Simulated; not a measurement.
Records of electronic-structure calculations.

```
NaHgF3 (built on the sites of a database entry of KHgF3): relaxing the cell for 
1.0
     3.17278   -3.17312    0.00000
     3.17278    3.17312    0.00000
     0.00000    0.00000    4.48794
Na Hg F
1 1 3
Direct
  0.00000 0.00000 0.50000
  0.50000 0.50000 0.00000
  0.50000 0.50000 0.50000
  0.50000 0.00000 0.00000
  0.00000 0.50000 0.00000
# method: DFT PBEsol, scalar-relativistic, plane waves, norm-conserving pseudopotentials
# program: unnamed code
# settings of one run: cutoff 1197.3 eV, 8×8×8 k-mesh, Gaussian occupations, smearing width 0.01 eV, PAW set nc
# cost: 4 runs, 2.7 min in all on 4 threads of Intel Xeon Platinum 8488C (Sapphire Rapids), shared host (the runs of this entry)
# notes: The structure was built from a prototype and need not be the compound’s stable phase. The relaxed cell left the space group of the starting entry, even within 0.1 Å, so it may not be the phase that the entry, or a measurement on it, describes. Spin-orbit coupling is left out, which can matter for the heavy elements here. The starting cell was built on a prototype and not taken from a measurement, so the phase need not exist.
# space group after relaxation (within 0.01 Å): Pm-3m
# lattice constant a: 4.487 Å
# lattice constant b: 4.487 Å
# lattice constant c: 4.487 Å
# volume per atom: 18.1 Å³
# gap on the k-mesh: 0.232 eV
```

[Logs are printed without paths, hosts, clocks, repeated set-up lines and the standing remarks that a program may print on its own settings, such as how far it seeks lower states.]

[Hosts, paths, dates, database ids (printed as entryN), source tags and the programs' standing remarks are cut or masked in the printed files.]
